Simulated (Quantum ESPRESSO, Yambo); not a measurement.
# Excitons of BP (honeycomb monolayer): kernels and approximations, part 4 of 4

Aim: the absorption spectrum of BP (honeycomb monolayer) with electron-hole interaction, and what each part of the kernel does.

Quantum ESPRESSO 7.5 and Yambo 5.3.0; PBE and many-body steps on it, plane waves. Known limits of the many-body steps: not at the basis limit; bindings not settled in the k mesh.

So far. Step 15 (k mesh (12×12×1)): The lowest state lies at 1.204 eV, 0.719 eV under the direct gap. Step 16 (Empty states on the mesh, 18×18×1 mesh, 33 bands): On this mesh the gap is 0.899 eV.

**18. k mesh (18×18×1)**

This step: Bethe-Salpeter equation on PBE with a scissors shift, plane waves, norm-conserving pseudopotentials.

File bse11.in:

```
optics
bss
bse
em1s
dipoles
rim_cut
rim_w
RandQpts= 3000000
RandGvec= 100 RL
CUTGeo= "slab z"
RandGvecW= 9 RL
Chimod= "HARTREE"
BSKmod= "SEX"
BSEmod= "resonant"
BSSmod= "d"
BSENGexx= 30 Ry
BSENGBlk= 4 Ry
% BSEQptR
 1 | 1 |
%
% BSEBands
 3 | 7 |
%
% BEnRange
 0 | 5 | eV
%
% BDmRange
 0.1 | 0.1 | eV
%
BEnSteps= 101
% BLongDir
 1 | 0 | 0 |
%
% BndsRnXs
 1 | 33 |
%
NGsBlkXs= 4 Ry
% LongDrXs
 1 | 1 | 0 |
%
% KfnQP_E
 1.024 | 1.0 | 1.0 |
%
WRbsWF
```

On the command line:

```sh
$ OMP_NUM_THREADS=1 mpirun -n 4 yambo -F bse11.in -J bse11 -C bse11 > bse11.log
```

Output:

```text
 Yambo, version 5.3.0

 [02] CORE Variables Setup
 =========================

  [... cell, symmetries and grids as in the set-up ...]

  [02.05] Energies & Occupations
  ==============================

  [X] === General ===
  [X] Electronic Temperature                        :  0.000000  0.000000 [eV K]
  [X] Bosonic    Temperature                        :  0.000000  0.000000 [eV K]
  [X] Finite Temperature mode                       : no
  [X] El. density                                   :  0.63916E+23 [cm-3]
[...]
< -Wc [G = 5,G`=0] > 0.955263E-5  0.00000 * < -Wc [G = 6,G`=0] >-0.476964E-5  0.00000
     < -Wc [G = 7,G`=0] >-0.476964E-5  0.00000 * < -Wc [G = 8,G`=0] >-0.756671E-6  0.00000
     < -Wc [G = 9,G`=0] >-0.756671E-6  0.00000

    [09.01.05.04] Screened interaction header I/O
    =============================================

    [09.01.05.05] Main kernel loop
    ==============================

    [09.01.05.06] Wave-Function Phases
    ==================================

    [BSE] WF phases found       :  92.25225 [o/o]

   [09.01.06] BSE solver(s) @q1
   ============================

   [09.01.07] Diago Solver @q1
   ===========================

 [12] Game Over & Game summary
```

This step gave:

```yaml
transitions_in_the_window: 1944
direct_gap_of_the_transition_levels: 1.923 eV
lowest_state: 1.342 eV
first_strong_exciton_over_a_fiftieth_of_the_strongest_listed: 1.342 eV
binding_of_the_lowest_state_below_the_direct_gap: 0.5807 eV
```

The lowest state lies at 1.342 eV, 0.581 eV under the direct gap.

The Im polarisability of the sheet has structure finer than the step of the table below, so its rows give means over 0.2 eV, whole bins alone (the curve runs from 0 to 5 eV). Peaks (eV: height): BSE 1.35: 19.9, 1.75: 17.2, 2.20: 10.8, 2.60: 20.0; no electron-hole interaction 1.90: 9.14, 2.45: 16.0, 2.75: 9.19, 3.35: 17.6.

Sheet polarisability (bohr); field along x; broadening 0.1 eV; transition window only. Limits: finite bands, cutoff and mesh; exciton not shown settled in the k mesh. Table of Im polarisability of the sheet by photon energy; means over each step:

| photon energy (eV) | BSE | no electron-hole interaction |
| --- | --- | --- |
| 0.2 | 0.290 | 0.114 |
| 0.4 | 0.394 | 0.135 |
| 0.6 | 0.575 | 0.165 |
| 0.8 | 0.956 | 0.207 |
| 1.0 | 2.06 | 0.271 |
| 1.2 | 8.19 | 0.380 |
| 1.4 | 14.6 | 0.601 |
| 1.6 | 8.50 | 1.23 |
| 1.8 | 14.1 | 4.70 |
| 2.0 | 7.01 | 6.70 |
| 2.2 | 9.17 | 4.43 |
| 2.4 | 8.22 | 12.8 |
| 2.6 | 16.4 | 7.93 |
| 2.8 | 6.77 | 7.10 |
| 3.0 | 3.51 | 3.74 |
| 3.2 | 1.91 | 9.56 |
| 3.4 | 1.88 | 14.1 |
| 3.6 | 1.39 | 9.65 |
| 3.8 | 0.999 | 6.03 |
| 4.0 | 0.817 | 5.23 |
| 4.2 | 0.727 | 3.75 |
| 4.4 | 0.425 | 2.44 |
| 4.6 | 0.566 | 2.35 |
| 4.8 | 0.561 | 1.47 |

The window of bands is narrower than in the first exciton run, so this row is not like for like with it.

**19. The runs together**

| run | mesh | transitions | broadening (eV) | direct gap (eV) | lowest state (eV) | binding (eV) | tallest peak (eV) | height |
| --- | --- | --- | --- | --- | --- | --- | --- | --- |
| excitons | 9×9×1 | 729 | 0.1 | 1.923 | 1.112 | 0.811 | 1.10 | 40.2 |
| levels from G0W0 | 9×9×1 | 486 | 0.1 | 1.922 | 1.112 | 0.811 | 1.10 | 40.2 |
| triplet (no exchange term) | 9×9×1 | 486 | 0.1 | 1.923 | 1.093 | 0.829 | - | - |
| beyond Tamm-Dancoff | 9×9×1 | 486 | 0.1 | 1.923 | 1.111 | 0.812 | 1.10 | 38.9 |
| finite momentum (q 2) | 9×9×1 | 486 | 0.1 | - | 1.757 | - | 4.25 | 5.19 |
| finite momentum (q 3) | 9×9×1 | 486 | 0.1 | - | 2.360 | - | 4.85 | 2.10 |
| RPA with local fields (no direct term) | 9×9×1 | 729 | 0.1 | 1.923 | - | - | 3.40 | 33.7 |
| k mesh (12×12×1) | 12×12×1 | 864 | 0.1 | 1.923 | 1.204 | 0.719 | 1.20 | 26.8 |
| k mesh (18×18×1) | 18×18×1 | 1944 | 0.1 | 1.923 | 1.342 | 0.581 | 2.60 | 20.0 |

**20. Summary of results**

- excitons: lowest state 1.112 eV (not settled in the k mesh)
- levels from G0W0: lowest state 1.112 eV (not settled in the k mesh)
- triplet (no exchange term): lowest state 1.093 eV (not settled in the k mesh)
- beyond Tamm-Dancoff: lowest state 1.111 eV (not settled in the k mesh)
- finite momentum (q 2): lowest state 1.757 eV (not settled in the k mesh)
- finite momentum (q 3): lowest state 2.360 eV (not settled in the k mesh)
- RPA with local fields (no direct term): tallest peak 3.4 eV
- k mesh (12×12×1): lowest state 1.204 eV (not settled in the k mesh)
- k mesh (18×18×1): lowest state 1.342 eV (not settled in the k mesh)

On the 9×9×1 mesh the lowest exciton lies at 1.112 eV, 0.811 eV below the direct gap. The binding falls with the mesh: 0.72 eV on 12×12×1 and 0.58 eV on 18×18×1. A line in one over the number of k points through the two densest ends at 0.47 eV, a rough limit. Levels from G0W0, against «excitons (9×9×1)»: the lowest state stays within 0.01 eV (keys changed: BSEBands, BEnRange, BEnSteps, KfnQP_E and the band window). Triplet (no exchange term), against «excitons (9×9×1)»: the lowest state moves by −0.019 eV (keys changed: BSEBands, BSENGexx, BEnRange, BEnSteps and the band window). Triplets are dark. Beyond Tamm-Dancoff, against «excitons (9×9×1)»: the lowest state stays within 0.01 eV (keys changed: BSEBands, BSEmod, BEnRange, BEnSteps and the band window). Finite momentum (q 2), against «excitons (9×9×1)»: the lowest state moves by +0.645 eV (keys changed: BSEBands, BSEQptR, BEnRange, BEnSteps and the band window). Finite momentum (q 3), against «excitons (9×9×1)»: the lowest state moves by +1.249 eV (keys changed: BSEBands, BSEQptR, BEnRange, BEnSteps and the band window). RPA with local fields (no direct term), against «excitons (9×9×1)»: the tallest peak goes from 1.10 eV to 3.40 eV (keys changed: BSKmod, BSSmod and BSHayTrs). k mesh (12×12×1), against «excitons (9×9×1)»: the lowest state moves by +0.092 eV (keys changed: BndsRnXs, NGsBlkXs, BSEBands, BSENGBlk, BEnRange, BEnSteps, the mesh and the band window). k mesh (18×18×1), against «k mesh (12×12×1)»: the lowest state moves by +0.138 eV (keys changed: BEnRange, BEnSteps and the mesh). A rigid shift treats all transitions alike. In the G0W0 table the openings from the upper filled bands to the empty bands at the same k run from +0.58 to +1.53 eV (median +1.17), where the shift is +1.02 eV, so peaks stand off by such differences. Lines within a few meV of each other can be one level split by numerical noise, or distinct levels. Screening is static and electronic alone, and only transitions inside the band window count.

[Paths, hosts, dates, memory and timing lines, banners, echoed tables and standing remarks are left out of the program output.]

[Logs are printed without paths, hosts, clocks, repeated set-up lines and the standing remarks that a program may print on its own settings, such as how far it seeks lower states.]

[Runs of the session that timed out or met a known fault of the program may be left out.]

[Hosts, paths, dates, database ids (printed as entryN), source tags and the programs' standing remarks are cut or masked in the printed files.]
